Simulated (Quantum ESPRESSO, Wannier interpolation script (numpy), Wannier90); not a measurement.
# 2H TaS2 monolayer: intrinsic spin Hall effect, part 2 of 2

Wanted: a Wannier model of 2H TaS2 monolayer with spin–orbit coupling and its spin Hall conductivity.

Quantum ESPRESSO and Wannier90; PBE, plane waves, spinors with spin–orbit coupling; Wannier interpolation.

So far. Step 3 (Relaxation): Over 4 geometries the lattice constant goes from 3.343 to 3.343 Å and the thickness between the outer atoms from 3.12 to 3.12 Å; the total force ends at 0.0024 eV/Å. Step 4 (The state with spin–orbit coupling): The run, held to time reversal, converged; its Fermi energy lies at -0.29 eV on this program's zero.

## (8) Wannier90

Level of this step: PBE plane-wave DFT on spinors with spin-orbit coupling, PseudoDojo norm-conserving fully relativistic potentials; Wannier functions (Wannier90).

The subspace is chosen for smoothness across the zone with the frozen states kept; with no localisation steps the functions are the projections of the trial orbitals on that subspace.

The input, w.win:

```
num_wann = 28
num_bands = 94
exclude_bands = 1-8
dis_win_max = 21.64
dis_froz_max = 2.71
dis_num_iter = 40
dis_conv_tol = 1e-7
dis_mix_ratio = 0.8
num_iter = 0
conv_tol = 1e-6
conv_window = 4
num_print_cycles = 50
guiding_centres = true
spinors = true
spn_formatted = true
write_u_matrices = true
begin projections
f=-0.000000,-0.000000,0.500000:s;d
f=0.333333,0.666667,0.594288:s;p
f=0.333333,0.666667,0.405712:s;p
end projections
begin unit_cell_cart
ang
 3.34281789 0.00000000 0.00000000
 -1.67140895 2.89496522 0.00000000
 0.00000000 0.00000000 16.56000000
end unit_cell_cart
begin atoms_frac
Ta -0.00000000 -0.00000000 0.50000000
S 0.33333333 0.66666667 0.59428793
S 0.33333333 0.66666667 0.40571207
end atoms_frac
mp_grid = 5 5 1
begin kpoints
 0.0000000000 0.0000000000 0.0000000000
 0.0000000000 0.2000000000 0.0000000000
 0.0000000000 0.4000000000 0.0000000000
 ... (the rest of the uniform mesh)
end kpoints
```

Run with:

```sh
$ OMP_NUM_THREADS=1 mpirun -n 4 wannier90.x w > wannier90.out
```

Output:

```text
[excerpt: banners, tables of k-points and intermediate centres left out]
                                    SYSTEM
                                    ------
                              Lattice Vectors (Ang)
                    a_1     3.342818   0.000000   0.000000
                    a_2    -1.671409   2.894965   0.000000
                    a_3     0.000000   0.000000  16.560000
                   Unit Cell Volume:     160.25678  (Ang^3)
                        Reciprocal-Space Vectors (Ang^-1)
                    b_1     1.879607   1.085192  -0.000000
                    b_2     0.000000   2.170384   0.000000
                    b_3     0.000000  -0.000000   0.379419
 *----------------------------------------------------------------------------*
 |   Site       Fractional Coordinate          Cartesian Coordinate (Ang)     |
 +----------------------------------------------------------------------------+
 | ta   1   0.00000   0.00000   0.50000   |    0.00000   0.00000   8.28000    |
 | s    1   0.33333   0.66667   0.59429   |   -0.00000   1.92998   9.84141    |
 | s    2   0.33333   0.66667   0.40571   |   -0.00000   1.92998   6.71859    |
 *----------------------------------------------------------------------------*
                                ------------
[... cut ...]
  WF centre and spread   10  ( -0.000009, -0.171817,  8.280000 )     1.63071659
  WF centre and spread   11  ( -0.000004,  0.172437,  8.280000 )     1.63101889
  WF centre and spread   12  ( -0.000004,  0.172437,  8.280000 )     1.63101889
  WF centre and spread   13  ( -0.000017,  1.929986,  9.824077 )     1.06075381
  WF centre and spread   14  ( -0.000017,  1.929986,  9.824077 )     1.06075380
  WF centre and spread   15  ( -0.000011,  1.929983,  9.802625 )     1.63936403
  WF centre and spread   16  ( -0.000011,  1.929983,  9.802625 )     1.63936402
  WF centre and spread   17  (  0.000006,  1.959968,  9.766780 )     1.50064181
  WF centre and spread   18  (  0.000006,  1.959968,  9.766780 )     1.50064181
  WF centre and spread   19  ( -0.000004,  1.899115,  9.766791 )     1.50064324
  WF centre and spread   20  ( -0.000004,  1.899115,  9.766791 )     1.50064323
  WF centre and spread   21  ( -0.000017,  1.929986,  6.735923 )     1.06075380
  WF centre and spread   22  ( -0.000017,  1.929986,  6.735923 )     1.06075380
  WF centre and spread   23  ( -0.000011,  1.929983,  6.757375 )     1.63936401
  WF centre and spread   24  ( -0.000011,  1.929983,  6.757375 )     1.63936402
  WF centre and spread   25  (  0.000006,  1.959968,  6.793220 )     1.50064179
  WF centre and spread   26  (  0.000006,  1.959968,  6.793220 )     1.50064180
  WF centre and spread   27  ( -0.000004,  1.899115,  6.793209 )     1.50064321
  WF centre and spread   28  ( -0.000004,  1.899115,  6.793209 )     1.50064322
  Sum of centres and spreads ( -0.000476, 30.876349,231.840000 )    42.22505467
         Spreads (Ang^2)       Omega I      =    31.730610407
        ================       Omega D      =     0.070741633
                               Omega OD     =    10.423702490
    Final Spread (Ang^2)       Omega Total  =    42.225054529
 Writing checkpoint file w.chk... done
 *---------------------------------------------------------------------------*
 |                               PLOTTING                                    |
 *---------------------------------------------------------------------------*
 *===========================================================================*
 *===========================================================================*
 All done: wannier90 exiting
```

Hardware: 4 MPI ranks of Arm Neoverse V2, shared host.

Wannier90's subspace iteration was stopped at its cap, which is common practice; the check of the interpolation is the first test of the model.

Read from the output:

* gauge-invariant spread: 31.73 Å²
* diagonal spread: 0.07074 Å²
* off-diagonal spread: 10.42 Å²
* total spread: 42.23 Å²

## (9) Check of the interpolation

Before any sum the model is held against the path.

The input, w.win:

```
(the same file with)
geninterp = true
```

Run with:

```sh
$ OMP_NUM_THREADS=1 postw90.x w > geninterp.out
```

Output:

```text
[excerpt: banners, tables of k-points and intermediate centres left out]
                                    SYSTEM
                                    ------
                              Lattice Vectors (Ang)
                    a_1     3.342818   0.000000   0.000000
                    a_2    -1.671409   2.894965   0.000000
                    a_3     0.000000   0.000000  16.560000
                   Unit Cell Volume:     160.25678  (Ang^3)
                        Reciprocal-Space Vectors (Ang^-1)
                    b_1     1.879607   1.085192  -0.000000
                    b_2     0.000000   2.170384   0.000000
                    b_3     0.000000  -0.000000   0.379419
 *----------------------------------------------------------------------------*
 |   Site       Fractional Coordinate          Cartesian Coordinate (Ang)     |
 +----------------------------------------------------------------------------+
 | ta   1   0.00000   0.00000   0.50000   |    0.00000   0.00000   8.28000    |
 | s    1   0.33333   0.66667   0.59429   |   -0.00000   1.92998   9.84141    |
 | s    2   0.33333   0.66667   0.40571   |   -0.00000   1.92998   6.71859    |
 *----------------------------------------------------------------------------*
 *-------------------------------- POSTW90 -----------------------------------*
 |  Number of Wannier Functions               :                28             |
 |  Number of electrons per state             :                 1             |
 |  Scissor shift applied to conduction bands :             0.000             |
 |  Number of valence bands                   :       not defined             |
 |  Fermi energy (eV)                         :             0.000             |
 |  Output verbosity (1=low, 5=high)          :                 1             |
[... cut ...]
 *----------------------------------------------------------------------------*
 *----------------------------------------------------------------------------*
 *------------------------Generic Band Interpolation--------------------------*
 |  Compute Properties at given k-points      :                 T             |
 |  Calculate band gradients                  :                 F             |
 |  Write data into a single file             :                 T             |
 *----------------------------------------------------------------------------*
 *---------------------------------- K-MESH ----------------------------------*
 +----------------------------------------------------------------------------+
 |                    Distance to Nearest-Neighbour Shells                    |
 |                    ------------------------------------                    |
 |          Shell             Distance (Ang^-1)          Multiplicity         |
 |          -----             -----------------          ------------         |
 +----------------------------------------------------------------------------+
 | The b-vectors are chosen automatically                                     |
 | The following shells are used:                       1,  2                 |
 +----------------------------------------------------------------------------+
 |                        Shell   # Nearest-Neighbours                        |
 |                        -----   --------------------                        |
 |                          1               2                                 |
 |                          2               6                                 |
 +----------------------------------------------------------------------------+
 | Completeness relation is fully satisfied [Eq. (B1), PRB 56, 12847 (1997)]  |
 +----------------------------------------------------------------------------+
 |                  b_k Vectors (Ang^-1) and Weights (Ang^2)                  |
 |                  ----------------------------------------                  |
 |            No.         b_k(x)      b_k(y)      b_k(z)        w_b           |
 |            ---        --------------------------------     --------        |
 +----------------------------------------------------------------------------+
 |                           b_k Directions (Ang^-1)                          |
 |                           -----------------------                          |
 |            No.           x           y           z                         |
 |            ---        --------------------------------                     |
 +----------------------------------------------------------------------------+
 Reading restart information from file w.chk :
 written on   at 23:48:49 ... done
 *---------------------------------------------------------------------------*
 |                      Generic Band Interpolation routines                  |
 *---------------------------------------------------------------------------*
 |                                All done.                                  |
 *---------------------------------------------------------------------------*
 *===========================================================================*
 *===========================================================================*
 All done: postw90 exiting
```

Hardware: 1 MPI rank.

Wannier model against the run's bands. The electronic bands at the labelled points (eV, zero at the Fermi level; # counts the bands kept):

```csv
point,#9,#10,#11,#12,#13,#14,#15,#16
Γ,-1.41,-1.41,-1.27,-1.27,1.04,1.04,3.22,3.22
halfway,-1.86,-1.85,-1.27,-1.27,0.01,0.01,2.99,3.00
M,-1.57,-1.57,-1.25,-1.25,-0.10,-0.10,3.66,3.66
halfway,-2.55,-2.36,-1.59,-1.58,0.08,0.33,3.00,3.19
K,-2.78,-2.72,-1.77,-1.72,0.44,0.84,2.27,2.31
halfway,-2.16,-1.92,-1.08,-1.04,-0.10,0.01,2.62,3.33
Γ,-1.41,-1.41,-1.27,-1.27,1.04,1.04,3.22,3.22
```

The same for DFT:

```csv
point,#9,#10,#11,#12,#13,#14,#15,#16
Γ,-1.41,-1.41,-1.27,-1.27,1.04,1.04,3.13,3.13
M,-1.58,-1.58,-1.29,-1.29,-0.25,-0.25,3.48,3.48
K,-2.73,-2.67,-1.79,-1.74,0.50,0.85,2.30,2.31
Γ,-1.41,-1.41,-1.27,-1.27,1.04,1.04,3.13,3.13
```

Numbers from this step:

```yaml
miss_along_the_path_near_the_fermi_energy_r_m_s: 0.0408 eV
miss_along_the_path_near_the_fermi_energy_largest: 0.1564 eV
```

## (10) Sums over the zone

The spin Berry curvature peaks sharply where spin–orbit coupling splits states near the Fermi energy, so the sum is repeated on finer meshes, and a temperature smooths the occupation step.

A script takes Wannier90's subspace and gauge as they are, with no iterations of its own, and reads the exact spin matrices. Pairs of states closer than 0.02 eV are damped in the spin and orbital sums (the key broadening serves the optics alone). Meshes are rounded to multiples of the Wannier mesh, and the results are averaged over the point group, which imposes its zeros and equalities. The cell holds 16.6 Å along the normal, vacuum included. Logs give S/cm of that cell; tables and results give the sheet's conductance, and components with a current or field along the normal have no meaning.

The input, berry.in:

```
seed = w
model = wannier90
reduce_mesh = true
fermi_energy = -0.28933
temperature = 100
threads = 4
electrons = 17
meshes = 55 55 1  120 120 1  180 180 1
outer_window = -14.5 21.64
frozen_window = -14.5 2.71
broadening = 0.2
plane = -0.5 -0.5 -0.0  1 0 0  0 1 0
plane_points = 61
node_window = 0.2
node_mesh = 14
```

Run with:

```sh
$ python berry.py berry.in
```

Output:

```text
Wannier interpolation of Berry-phase quantities

 bands 94, functions 28, k-points 25 (5 5 1), neighbours 8
 states in the outer window: 76 to 92; frozen: 18 to 20
 subspace: Omega_I = 31.7306 A^2 [...]; least singular value of the projections 2.67e-01; [...]; share on the trial orbitals 0.9637
 total spread 42.2251 A^2
   n      centre (A)                     spread (A^2)
   1   -0.0002    0.0001    8.2800     2.5200
   2   -0.0002    0.0001    8.2800     2.5200
   3    0.0000    0.0000    8.2800     1.6611
   4    0.0000    0.0000    8.2800     1.6611
   5    0.0000    0.0453    8.2800     1.1335
   6    0.0000    0.0453    8.2800     1.1335
[...]
sums are averaged over 24 operations of the point group (12 with time reversal)
 Fermi level of the model for 17 electrons at 100 K: -0.2886 eV (+1 meV from the typed one)
 model ready after 1 s

 anomalous Hall conductivity at the Fermi level (S/cm)
   mesh            T = 0: yz          zx          xy    |  T: yz          zx          xy       seconds   points summed
   55   55    1          0.0         0.0         0.0  |         0.0         0.0         0.0       1.0      3025
  120  120    1          0.0         0.0         0.0  |         0.0         0.0         0.0       0.6      1525
  180  180    1          0.0         0.0         0.0  |         0.0         0.0         0.0       1.1      3175
 mesh 55 55 1: spin Hall z:xy x:yz y:zx     -38.0       7.3       3.8; orbital     213.1     -56.9      92.0; Nernst   0.000   0.000   0.000
 mesh 120 120 1: spin Hall z:xy x:yz y:zx     -37.2       7.4       3.7; orbital     214.4     -56.4      94.0; Nernst   0.000   0.000   0.000
 mesh 180 180 1: spin Hall z:xy x:yz y:zx     -37.2       7.4       3.7; orbital     214.4     -56.4      94.0; Nernst   0.000   0.000   0.000
 largest part removed by the averaging on the shifted mesh 55 55 1 (noise of model and mesh): ahc 0, shc 0, ohc 1

 at the Fermi level, T = 100 K: states below 17.000, density of states 2.783 /eV a cell
[...]
plasma energies xx yy zz (eV):    2.215    2.215    0.000
[...]
spin Hall conductivity ((hbar/e) S/cm); rows current, columns field
   x         0.0        0.0        0.0
             0.0        0.0        7.4
             0.0       -3.7        0.0
   y         0.0        0.0       -7.4
             0.0        0.0        0.0
             3.7        0.0        0.0
   z         0.0      -37.2        0.0
            37.2        0.0        0.0
             0.0        0.0        0.0
 orbital (atom-centred) Hall conductivity ((hbar/e) S/cm); rows current, columns field
   x         0.0        0.0        0.0
             0.0        0.0      -56.4
             0.0      -94.0        0.0
   y         0.0        0.0       56.4
             0.0        0.0        0.0
            94.0        0.0        0.0
   z         0.0      214.4        0.0
          -214.4        0.0        0.0
             0.0        0.0        0.0
[...]
curvature map on 61 x 61 points: largest |Omega| x y z (A^2)        0.0        0.0        3.4

 touching points of neighbouring bands within 0.2 eV: 6 found (0 s; the search isn't exhaustive)
    k (fractional)              lower band  E-EF (eV)  Chern number
  -0.2721   0.0093   0.0000       17      -0.098 line or unresolved
   0.0272   0.2268   0.0000       17       0.075 line or unresolved
  -0.0305  -0.2246   0.0000       17       0.078 line or unresolved
   0.2461  -0.0218   0.0000       17       0.116 line or unresolved
   0.0056  -0.2451   0.0000       17       0.062 line or unresolved
  -0.4669   0.4670   0.0000       17      -0.170 line or unresolved

 done after 5 s
```

Elapsed: 5.7 s, on 4 threads; peak memory 0.19 GiB; 14 s of CPU time.

The model follows the run's bands within 1.5 eV of the Fermi energy to 41 meV r.m.s. and 156 meV at worst, inside the 50 and 400 meV that were set as limits.

On the meshes from coarse to fine the spin Hall component z:xy at 100 K reads -0.162, -0.159 and -0.159 (hbar/e) e²/h. The last step changes it by under 1 %, so at the Fermi energy the sum has settled for this model.

T = 100 K, mesh [180, 180, 1]. The spin Hall conductivity, z:xy by shift of the Fermi energy, zero at the neutral filling:

```csv
shift of the Fermi energy (eV),"spin Hall conductivity, z:xy ((hbar/e) e²/h)"
-1.50,-0.044
-1.40,0.421
-1.30,1.02
-1.20,0.545
-1.10,0.227
-1.00,0.039
-0.90,0.033
-0.80,0.033
-0.65,0.033
-0.55,0.033
-0.45,0.033
-0.35,0.015
-0.25,-0.041
-0.15,-0.145
-0.05,-0.181
0.00,-0.159
0.05,-0.149
0.15,-0.149
0.25,-0.156
0.35,-0.167
0.45,-0.171
0.55,-0.123
0.65,-0.07
0.80,0.029
0.90,0.061
1.00,0.063
1.10,0.064
1.20,0.064
1.30,0.064
1.40,0.064
1.50,0.064
```

Sign(Ω) log10(1 + |Ω|/Å²), Ω along z of the filled states over k along [1.0, 0.0, 0.0] and k along [0.0, 1.0, 0.0].

Values, 12 rows by 16 columns, each cell a mean:
```
 0.028 -0.185 -0.231 -0.170 -0.050 -0.171 -0.244 -0.211  0.198 -0.075 -0.077 -0.239 -0.227 -0.224 -0.124  0.100
 0.165  0.134 -0.134 -0.361 -0.544 -0.550 -0.398 -0.158  0.174  0.214 -0.182 -0.504 -0.454 -0.446 -0.501 -0.128
 0.047  0.359  0.237 -0.035 -0.285 -0.162 -0.230 -0.153  0.175  0.384  0.243 -0.143 -0.447 -0.429 -0.447 -0.149
-0.007  0.330  0.441  0.155  0.012 -0.072 -0.100 -0.037  0.071  0.288  0.507  0.232 -0.016 -0.397 -0.493 -0.157
 0.097  0.406  0.420  0.091  0.110  0.061 -0.033 -0.036  0.046  0.096  0.142  0.482  0.382  0.188 -0.132 -0.023
 0.203  0.181  0.201  0.154  0.063  0.075  0.029 -0.002  0.016  0.051  0.061  0.148  0.193  0.185  0.187  0.119
-0.119 -0.187 -0.185 -0.193 -0.148 -0.061 -0.051 -0.016  0.002 -0.029 -0.075 -0.063 -0.154 -0.201 -0.181 -0.203
 0.023  0.132 -0.188 -0.382 -0.482 -0.142 -0.096 -0.046  0.036  0.033 -0.061 -0.110 -0.091 -0.420 -0.406 -0.097
 0.157  0.493  0.397  0.016 -0.232 -0.507 -0.288 -0.071  0.037  0.100  0.072 -0.012 -0.155 -0.441 -0.330  0.007
 0.149  0.447  0.429  0.447  0.143 -0.243 -0.384 -0.175  0.153  0.230  0.162  0.285  0.035 -0.237 -0.359 -0.047
 0.128  0.501  0.446  0.454  0.504  0.182 -0.214 -0.174  0.158  0.398  0.550  0.544  0.361  0.134 -0.134 -0.165
-0.100  0.124  0.224  0.227  0.239  0.077  0.075 -0.198  0.211  0.244  0.171  0.050  0.170  0.231  0.185 -0.028
```
Columns: k along [1.0, 0.0, 0.0] from -0.5 to 0.5; rows upwards: k along [0.0, 1.0, 0.0] from -0.5 to 0.5.

## (11) Size in conductance quanta

The log gives -37.2 (ħ/e) × S/cm for a cell 16.56 Å high. A sheet's conductance is that value times the height: -37.2 S/cm × 16.56×10⁻⁸ cm = -0.616×10⁻⁵ S. One quantum is e²/h = 3.874×10⁻⁵ S, so the sheet carries -0.159 (ħ/e) × e²/h, whatever the vacuum.

## (12) Outcome

| Item | Value |
| --- | --- |
| spin Hall conductivity z:xy (spin:current,field) at 100 K | -0.159 (hbar/e) e²/h |
| Wannier functions | 28, miss along the path 41 meV r.m.s. near the Fermi energy |

The spin Hall conductivity z:xy is -0.159 (hbar/e) e²/h. Within ±1.0 eV this spin Hall component is largest in size, about -0.18, with the Fermi energy shifted by -0.05 eV, and it changes sign in that range; away from zero shift the mesh wasn't checked. The curvature on the map reaches about 3.4 Å². Only the intrinsic part is computed; wherever there are carriers, scattering adds side-jump and skew parts of either sign.

[Logs and program files are shortened in this print: banners, set-up blocks, solver, clock and traceback lines can be left out without a mark of their own.]

[Logs are printed without paths, hosts, clocks, repeated set-up lines and the standing remarks that a program may print on its own settings, such as how far it seeks lower states.]

[Hosts, paths, dates, database ids (printed as entryN), source tags and the programs' standing remarks are cut or masked in the printed files.]

[Where a cell is said to come from a database of computed structures, the database is the Materials Project.]

[Lattice constants of own cells that a recipe calls measured were typed without a cited source.]

[This study's Quantum ESPRESSO runs used version 7.5.]
